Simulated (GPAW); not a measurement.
## Ballistic transport through a Ga chain with a Si atom bridging one bond, from relaxation to T(E)

The cell holds 13 atoms: 12 Ga and 1 Si. Cell: a = 9.000 Å, b = 9.000 Å, c = 30.800 Å, α = 90.0°, β = 90.0°, γ = 90.0°. Regions: left lead, 6 atoms (6 Ga); channel, 1 atom (1 Si); right lead, 6 atoms (6 Ga). Vacuum lies along a and b. The structure is stacked along c, and the current runs across the ab planes.

```
method                                             : GPAW LCAO, PAW setups; Landauer transmission from Green's functions with principal layers (ASE), zero bias (and 2 further levels or steps)
program                                            : GPAW 26.7.0
settings of one run                                : DZP basis, PBE, grid spacing 0.2 Å, smearing width 0.1 eV, energies (-2, 2, 0.025) eV, broadening 0.0001 eV, 1×1×3 SCF mesh, 15 k-points along the leads, period 7.65 Å, temperature 300 K, bias (0.1, 0.2, 0.5, 1, 1.5, 2) V
cost                                               : 7 runs, 8.1 min in all on 1 thread of Arm Neoverse V1, shared host (the runs of this entry)
notes                                              : The leads kept an estimated spacing and the cell its length, so the junction may be under some tension or compression. The geometry comes from the orbital basis, which tends to overbind, and kept the symmetry of the start, so a structure of lower symmetry may lie lower. The currents use the zero-bias T(E) throughout, which holds only while the bias is small against the distance to the nearest feature.
conductance                                        : 1.20 G₀
transmission at the Fermi level, mean of the spins : 1.21
thermopower                                        : about 0 (under 1.5 μV/K)
```

In the dzp basis the junction conducts 1.20 G₀ at 300 K, with T = 1.21 a spin at the Fermi level; the sz basis reaches that conductance within 10 %. Relaxation moved atoms by up to 0.069 Å and took the conductance from 0.956 to 1.20 G₀, as a ratio a larger change than the step from dzp to the minimal basis.

[Logs are printed without paths, hosts, clocks, repeated set-up lines and the standing remarks that a program may print on its own settings, such as how far it seeks lower states.]

[Hosts, paths, dates, database ids (printed as entryN), source tags and the programs' standing remarks are cut or masked in the printed files.]
